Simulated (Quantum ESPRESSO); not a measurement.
# Simulated XPS, UPS and emission spectra of Mg, part 2 of 16

Aim: the valence spectrum of Mg from He I to hard X-rays, and which orbitals make each feature.

Quantum ESPRESSO 7.5; DFT, PBE, plane waves, ultrasoft GBRV pseudopotentials, scalar-relativistic (the session's first sound run).

So far. Step 2 (The base run: self-consistent run): The run ends at a pressure of -0.54 GPa.

## Step 3: The base run: levels for the DOS

The levels for the density of states are solved on the fixed potential, without another SCF cycle.

nscf.in

```
&control
  calculation = 'nscf'
  prefix = 'pes'
  outdir = './tmp'
  pseudo_dir = './pp'
  verbosity = 'high'
/
&system
  ibrav = 0
  nat = 2
  ntyp = 1
  ecutwfc = 40.0
  ecutrho = 200.0
  occupations = 'smearing'
  nbnd = 18
  smearing = 'fd'
  degauss = 0.00367
/
&electrons
  conv_thr = 1.2e-08
  mixing_beta = 0.5
  electron_maxstep = 120
  diago_full_acc = .true.
/
ATOMIC_SPECIES
Mg 24.3050 mg_pbe_v1.4.uspp.F.UPF
CELL_PARAMETERS angstrom
 3.209300000 0.000000000 0.000000000
 -1.604650000 2.779335328 0.000000000
 0.000000000 0.000000000 5.210300000
ATOMIC_POSITIONS crystal
Mg 0.666666667 0.333333333 0.750000000
Mg 0.333333333 0.666666667 0.250000000
K_POINTS automatic
24 24 12 0 0 0
```

Command:

```bash
$ OMP_NUM_THREADS=1 mpirun -n 4 pw.x -nk 4 -in nscf.in > nscf.out
```

The program printed:

```text
[banner, memory and clock lines left out]
Program PWSCF v.7.5 starts

          URL

     Atomic positions and unit cell read from directory:
     ./tmp/pes.save/

     Message from routine setup:
     using ibrav=0 with symmetry is DISCOURAGED, use correct ibrav instead

     G-vector sticks info

     bravais-lattice index     =            0
     lattice parameter (alat)  =       6.0647  a.u.
     unit-cell volume          =     313.6249 (a.u.)^3
     number of atoms/cell      =            2
     number of atomic types    =            1
     number of electrons       =        20.00
     number of Kohn-Sham states=           18
     kinetic-energy cutoff     =      40.0000  Ry
     charge density cutoff     =     200.0000  Ry
     Exchange-correlation=  SLA  PW   PBX  PBC
                           (   1   4   3   4   0   0   0)

     celldm(1)=   6.064698  celldm(2)=   0.000000  celldm(3)=   0.000000
     celldm(4)=   0.000000  celldm(5)=   0.000000  celldm(6)=   0.000000

     crystal axes: (cart. coord. in units of alat)
               a(1) = (   1.000000   0.000000   0.000000 )
               a(2) = (  -0.500000   0.866025   0.000000 )
               a(3) = (   0.000000   0.000000   1.623500 )

     reciprocal axes: (cart. coord. in units 2 pi/alat)
               b(1) = (  1.000000  0.577350 -0.000000 )
               b(2) = (  0.000000  1.154701  0.000000 )
               b(3) = (  0.000000 -0.000000  0.615953 )

     PseudoPot. # 1 for Mg read from file:
     ./pp/mg_pbe_v1.4.uspp.F.UPF
     Pseudo is Ultrasoft, Zval = 10.0
     Generated by new atomic code, or converted to UPF format
     Using radial grid of  821 points,  7 beta functions with:
                l(1) =   0
                l(2) =   0
                l(3) =   0
                l(4) =   1
                l(5) =   1
                l(6) =   2
                l(7) =   2
     Q(r) pseudized with  8 coefficients,  rinner =    1.200   1.200   1.200
                                                       1.200   1.200

     atomic species   valence    mass     pseudopotential
     Mg               10.00    24.30500     Mg( 1.00)

     24 Sym. Ops., with inversion, found (12 have fractional translation)

                                    s                        frac. trans.

      isym =  1     identity

 cryst.   s( 1) = (     1          0          0      )
                  (     0          1          0      )
                  (     0          0          1      )

 cart.    s( 1) = (  1.0000000  0.0000000  0.0000000 )
                  (  0.0000000  1.0000000  0.0000000 )
                  (  0.0000000  0.0000000  1.0000000 )

      isym =  2     180 deg rotation - cart. axis [0,0,1]

 cryst.   s( 2) = (    -1          0          0      )    f =(  0.0000000 )
                  (     0         -1          0      )       (  0.0000000 )
                  (     0          0          1      )       ( -0.5000000 )

 cart.    s( 2) = ( -1.0000000  0.0000000  0.0000000 )    f =(  0.0000000 )
                  (  0.0000000 -1.0000000  0.0000000 )       (  0.0000000 )
                  (  0.0000000  0.0000000  1.0000000 )       ( -0.8117502 )

      isym =  3     180 deg rotation - cart. axis [0,1,0]

 cryst.   s( 3) = (    -1          0          0      )    f =( -0.0000000 )
                  (     1          1          0      )       (  0.0000000 )
                  (     0          0         -1      )       ( -0.5000000 )

 cart.    s( 3) = ( -1.0000000  0.0000000  0.0000000 )    f =( -0.0000000 )
                  (  0.0000000  1.0000000  0.0000000 )       (  0.0000000 )
                  (  0.0000000  0.0000000 -1.0000000 )       ( -0.8117502 )

      isym =  4     180 deg rotation - cart. axis [1,0,0]

 cryst.   s( 4) = (     1          0          0      )
                  (    -1         -1          0      )
                  (     0          0         -1      )

 cart.    s( 4) = (  1.0000000  0.0000000  0.0000000 )
                  (  0.0000000 -1.0000000  0.0000000 )
                  (  0.0000000  0.0000000 -1.0000000 )

      isym =  5      60 deg rotation - cryst. axis [0,0,1]

 cryst.   s( 5) = (     1          1          0      )    f =( -0.0000000 )
                  (    -1          0          0      )       (  0.0000000 )
                  (     0          0          1      )       ( -0.5000000 )

 cart.    s( 5) = (  0.5000000 -0.8660254  0.0000000 )    f =( -0.0000000 )
                  (  0.8660254  0.5000000  0.0000000 )       (  0.0000000 )
                  (  0.0000000  0.0000000  1.0000000 )       ( -0.8117502 )

      isym =  6      60 deg rotation - cryst. axis [0,0,-1]

 cryst.   s( 6) = (     0         -1          0      )    f =( -0.0000000 )
                  (     1          1          0      )       (  0.0000000 )
                  (     0          0          1      )       ( -0.5000000 )

 cart.    s( 6) = (  0.5000000  0.8660254  0.0000000 )    f =( -0.0000000 )
                  ( -0.8660254  0.5000000  0.0000000 )       (  0.0000000 )
                  (  0.0000000  0.0000000  1.0000000 )       ( -0.8117502 )

      isym =  7     120 deg rotation - cryst. axis [0,0,1]

 cryst.   s( 7) = (     0          1          0      )
                  (    -1         -1          0      )
                  (     0          0          1      )

 cart.    s( 7) = ( -0.5000000 -0.8660254  0.0000000 )
                  (  0.8660254 -0.5000000  0.0000000 )
                  (  0.0000000  0.0000000  1.0000000 )

      isym =  8     120 deg rotation - cryst. axis [0,0,-1]

 cryst.   s( 8) = (    -1         -1          0      )
                  (     1          0          0      )
                  (     0          0          1      )

 cart.    s( 8) = ( -0.5000000  0.8660254  0.0000000 )
                  ( -0.8660254 -0.5000000  0.0000000 )
                  (  0.0000000  0.0000000  1.0000000 )

      isym =  9     180 deg rotation - cryst. axis [1,-1,0]

 cryst.   s( 9) = (     0         -1          0      )    f =(  0.0000000 )
[...]
cart.    s( 9) = (  0.5000000 -0.8660254  0.0000000 )    f =(  0.0000000 )
[...]
isym = 10     180 deg rotation - cryst. axis [2,1,0]

 cryst.   s(10) = (     1          1          0      )    f =(  0.0000000 )
[...]
cart.    s(10) = (  0.5000000  0.8660254  0.0000000 )    f =( -0.0000000 )
[...]
isym = 11     180 deg rotation - cryst. axis [0,1,0]

 cryst.   s(11) = (    -1         -1          0      )
[...]
cart.    s(11) = ( -0.5000000 -0.8660254  0.0000000 )
[...]
isym = 12     180 deg rotation - cryst. axis [1,1,0]

[...]
Dynamical RAM for          h,s,v(r/c):       0.06 MB

     Dynamical RAM for          <psi|beta>:       0.01 MB

     Dynamical RAM for                 psi:       0.74 MB

     Dynamical RAM for                hpsi:       0.74 MB

     Dynamical RAM for                spsi:       0.74 MB

     Dynamical RAM for      wfcinit/wfcrot:       0.74 MB

     Dynamical RAM for           addusdens:      12.00 MB

     The potential is recalculated from file :
     ./tmp/pes.save/charge-density

     Starting wfcs are   10 randomized atomic wfcs +    8 random wfcs

     Band Structure Calculation
     Davidson diagonalization with overlap

     Computing kpt #:     1  of   107 on this pool

     Computing kpt #:     2  of   107 on this pool

     Computing kpt #:     3  of   107 on this pool

     Computing kpt #:     4  of   107 on this pool

     Computing kpt #:     5  of   107 on this pool

     Computing kpt #:     6  of   107 on this pool

     Computing kpt #:     7  of   107 on this pool

     Computing kpt #:     8  of   107 on this pool

     Computing kpt #:     9  of   107 on this pool

     Computing kpt #:    10  of   107 on this pool

     Computing kpt #:    11  of   107 on this pool

     Computing kpt #:    12  of   107 on this pool

     Computing kpt #:    13  of   107 on this pool

     Computing kpt #:    14  of   107 on this pool

     Computing kpt #:    15  of   107 on this pool

     Computing kpt #:    16  of   107 on this pool

[...]
Computing kpt #:   100  of   107 on this pool

     Computing kpt #:   101  of   107 on this pool

     Computing kpt #:   102  of   107 on this pool

     Computing kpt #:   103  of   107 on this pool

     Computing kpt #:   104  of   107 on this pool

     Computing kpt #:   105  of   107 on this pool

     Computing kpt #:   106  of   107 on this pool

     Computing kpt #:   107  of   107 on this pool

     ethr =  6.00E-11,  avg # of iterations = 25.0

     End of band structure calculation

          k = 0.0000 0.0000 0.0000 (  1315 PWs)   bands (ev):

   -70.7155 -70.7127 -37.5013 -37.4737 -37.4737 -37.4706 -37.4690 -37.4690
    -1.5656   3.6561   4.0708  16.1831  16.1831  16.2839  16.2839  17.0679
    18.6206  19.7292

     occupation numbers
     1.0000   1.0000   1.0000   1.0000   1.0000   1.0000   1.0000   1.0000
     1.0000   1.0000   1.0000   0.0000   0.0000   0.0000   0.0000   0.0000
     0.0000   0.0000

          k = 0.0000 0.0000 0.0513 (  1327 PWs)   bands (ev):

   -70.7155 -70.7128 -37.5008 -37.4736 -37.4736 -37.4711 -37.4691 -37.4691
    -1.5269   2.9912   4.8027  16.2139  16.2139  16.3104  16.3104  16.6454
    18.6479  18.9727

     occupation numbers
     1.0000   1.0000   1.0000   1.0000   1.0000   1.0000   1.0000   1.0000
     1.0000   1.0000   1.0000   0.0000   0.0000   0.0000   0.0000   0.0000
     0.0000   0.0000

          k = 0.0000 0.0000 0.1027 (  1322 PWs)   bands (ev):

   -70.7153 -70.7129 -37.4993 -37.4734 -37.4734 -37.4726 -37.4693 -37.4693
    -1.4108   2.2230   5.7716  15.5694  16.3049  16.3049  16.3887  16.3887
    18.7271  18.7428

     occupation numbers
     1.0000   1.0000   1.0000   1.0000   1.0000   1.0000   1.0000   1.0000
     1.0000   1.0000   0.0001   0.0000   0.0000   0.0000   0.0000   0.0000
     0.0000   0.0000

          k = 0.0000 0.0000 0.1540 (  1304 PWs)   bands (ev):

   -70.7151 -70.7131 -37.4968 -37.4751 -37.4730 -37.4730 -37.4697 -37.4697
    -1.2177   1.5165   6.8127  14.2596  16.4514  16.4514  16.5147  16.5147
    18.7804  18.8481

     occupation numbers
     1.0000   1.0000   1.0000   1.0000   1.0000   1.0000   1.0000   1.0000
     1.0000   1.0000   0.0000   0.0000   0.0000   0.0000   0.0000   0.0000
     0.0000   0.0000

          k = 0.0000 0.0000 0.2053 (  1310 PWs)   bands (ev):

[...]
18.5008  18.5008

     occupation numbers
[...]
0.0000   0.0000

          k = 0.0000 0.0000 0.2566 (  1316 PWs)   bands (ev):

[...]
18.1716  18.1716

     occupation numbers
[...]
0.0000   0.0000

          k = 0.0000 0.0000-0.3080 (  1316 PWs)   bands (ev):

[...]
18.0650  18.0650

     occupation numbers
[...]
0.0000   0.0000

          k = 0.0000 0.0481 0.0000 (  1335 PWs)   bands (ev):

[...]
19.0427  19.6870

     occupation numbers
[...]
k = 0.0000 0.0481 0.0513 (  1336 PWs)   bands (ev):

[...]
occupation numbers
[...]
k = 0.0000 0.0481 0.1027 (  1329 PWs)   bands (ev):

[...]
occupation numbers
[...]
k = 0.0000 0.0481 0.1540 (  1321 PWs)   bands (ev):

[...]
occupation numbers
[...]
k = 0.0000 0.0481 0.2053 (  1321 PWs)   bands (ev):

[...]
occupation numbers
[...]
k = 0.0000 0.0481 0.2566 (  1324 PWs)   bands (ev):

[...]
occupation numbers
[...]
k = 0.0000 0.0481-0.3080 (  1330 PWs)   bands (ev):

[...]
occupation numbers
[...]
k = 0.0000 0.0962 0.0000 (  1335 PWs)   bands (ev):

[...]
occupation numbers
[...]
k = 0.0000 0.0962 0.0513 (  1334 PWs)   bands (ev):

[...]
occupation numbers
[...]
k = 0.0000 0.0962 0.1027 (  1326 PWs)   bands (ev):
[... cut ...]
   5.6853   8.1250  10.9609  12.7678  13.5057  15.8073
[...]
k = 0.0833 0.3368 0.0513 (  1327 PWs)   bands (ev):

[...]
k = 0.0833 0.3368-0.3080 (  1336 PWs)   bands (ev):

[...]
k = 0.0833 0.3849-0.3080 (  1342 PWs)   bands (ev):

[...]
k = 0.0833 0.4330-0.3080 (  1346 PWs)   bands (ev):

[...]
k = 0.0833 0.4811-0.3080 (  1344 PWs)   bands (ev):

[...]
k = 0.0833 0.5292-0.3080 (  1344 PWs)   bands (ev):

[...]
k = 0.0833 0.5774 0.1540 (  1339 PWs)   bands (ev):

[...]
k = 0.0833 0.5774 0.2053 (  1344 PWs)   bands (ev):

[...]
occupation numbers
[...]
k = 0.0833 0.5774 0.2566 (  1344 PWs)   bands (ev):

[...]
occupation numbers
[...]
k = 0.0833 0.5774-0.3080 (  1350 PWs)   bands (ev):

[...]
occupation numbers
[...]
k = 0.1250 0.2165 0.0000 (  1336 PWs)   bands (ev):

[...]
occupation numbers
[...]
0.0000   0.0000

          k = 0.1250 0.2165 0.0513 (  1336 PWs)   bands (ev):

[...]
16.8913  17.3609

     occupation numbers
[...]
0.0000   0.0000

          k = 0.1250 0.2165 0.1027 (  1334 PWs)   bands (ev):

[...]
17.4759  17.5278

     occupation numbers
     1.0000   1.0000   1.0000   1.0000   1.0000   1.0000   1.0000   1.0000
     1.0000   1.0000   0.0000   0.0000   0.0000   0.0000   0.0000   0.0000
     0.0000   0.0000

          k = 0.1250 0.2165 0.1540 (  1336 PWs)   bands (ev):

   -70.7142 -70.7126 -37.4946 -37.4815 -37.4800 -37.4762 -37.4729 -37.4721
    -0.3077   2.3979   7.6139  11.1239  11.4587  13.6909  13.9333  15.4850
    17.9280  18.0626

     occupation numbers
     1.0000   1.0000   1.0000   1.0000   1.0000   1.0000   1.0000   1.0000
     1.0000   1.0000   0.0000   0.0000   0.0000   0.0000   0.0000   0.0000
     0.0000   0.0000

          k = 0.1250 0.2165 0.2053 (  1333 PWs)   bands (ev):

   -70.7140 -70.7129 -37.4928 -37.4835 -37.4790 -37.4762 -37.4734 -37.4727
    -0.0408   1.7670   8.6827  11.3308  11.6543  12.9356  13.4235  14.4029
    18.2679  18.4283

     occupation numbers
     1.0000   1.0000   1.0000   1.0000   1.0000   1.0000
```

Wall time 20 s (4 MPI ranks of Arm Neoverse V1, shared host).

Numbers from this step:

* Fermi energy: 5.324 eV

(Continued in part 3 of 16.)

[Logs are printed without paths, hosts, clocks, repeated set-up lines and the standing remarks that a program may print on its own settings, such as how far it seeks lower states.]

[Hosts, paths, dates, database ids (printed as entryN), source tags and the programs' standing remarks are cut or masked in the printed files.]

[Maps of the electrostatic potential energy from the unnamed code leave out the sawtooth potential of an applied field or a dipole correction, so their vacuum need not be flat; work functions include it.]

[Peak lists hold at most the 14 tallest peaks of each spectrum; further lines can be left out.]
